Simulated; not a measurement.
Two G0W0 runs on AlGaAs2 (zincblende [001] superlattice) (P-4m2).

The structure was built from a prototype and need not be the compound's stable phase.

Symmetry: P-4m2, No. 115, tetragonal system. Conventional cell: a = 4.013 Å, b = 4.013 Å, c = 5.653 Å, α = 90.00°, β = 90.00°, γ = 90.00°. Ga has 4 As at 2.45 to 2.46 Å nearest. Nearest to As lie 2 Al at 2.45 Å and 2 Ga at 2.45 Å. Al has 4 As at 2.45 Å nearest. It derives from GaAs. Farther neighbours are not listed.

```yaml
crystal:
  lattice:
    - [4.01287, 0.00000, 0.00000]
    - [0.00000, 4.01288, 0.00000]
    - [0.00000, 0.00000, 5.65308]
  atoms:
    - { symbol: Ga, position: [0.00000, 0.00000, 0.12487] }
    - { symbol: As, position: [0.50000, 0.00000, 0.37508] }
    - { symbol: Al, position: [0.50000, 0.50000, 0.62482] }
    - { symbol: As, position: [0.00000, 0.50000, 0.87460] }
```

The structure was relaxed with PBEsol. The runs that relaxed it are not among those shown. PAW set soft_2, made with PBE.

The first (start PBEsol, 4×4×4 mesh, 271 empty bands, screening to 120 eV; 1 × NVIDIA H100 80GB HBM3 (shared by 6 runs) with 3 threads of AMD EPYC 7R13 (Zen 3), shared host) gave, on its mesh: starting gap 1.00 eV, G0W0 gap 1.77 eV, RPA ε∞ (mean) 19.47, 23 s.

The second gave: starting gap 1.00 eV, G0W0 gap 1.62 eV, RPA ε∞ (mean) 19.89, 14 s.

Q: What was changed in the input? Choose among start, files, mesh, bands and cutoff, frequency model or another key.

Changed: empty bands from 271 to 68 and screening cutoff (eV) from 120.0 to 48. The starting gap stayed, which rules out the functional and points to the GW step. Other changes could give like numbers; this is the one that was made.

Limits: not at the basis limit; no spin-orbit coupling; coarse k mesh.

[Paths, hosts, dates, memory and timing lines, banners, echoed tables and standing remarks are left out of the program output.]

[Logs are printed without paths, hosts, clocks, repeated set-up lines and the standing remarks that a program may print on its own settings, such as how far it seeks lower states.]

[Runs of the session that timed out or met a known fault of the program may be left out.]

[Cells called generated may have been cut or substituted from an entry of the Crystallography Open Database or the Materials Project.]

[Hosts, paths, dates, database ids (printed as entryN), source tags and the programs' standing remarks are cut or masked in the printed files.]
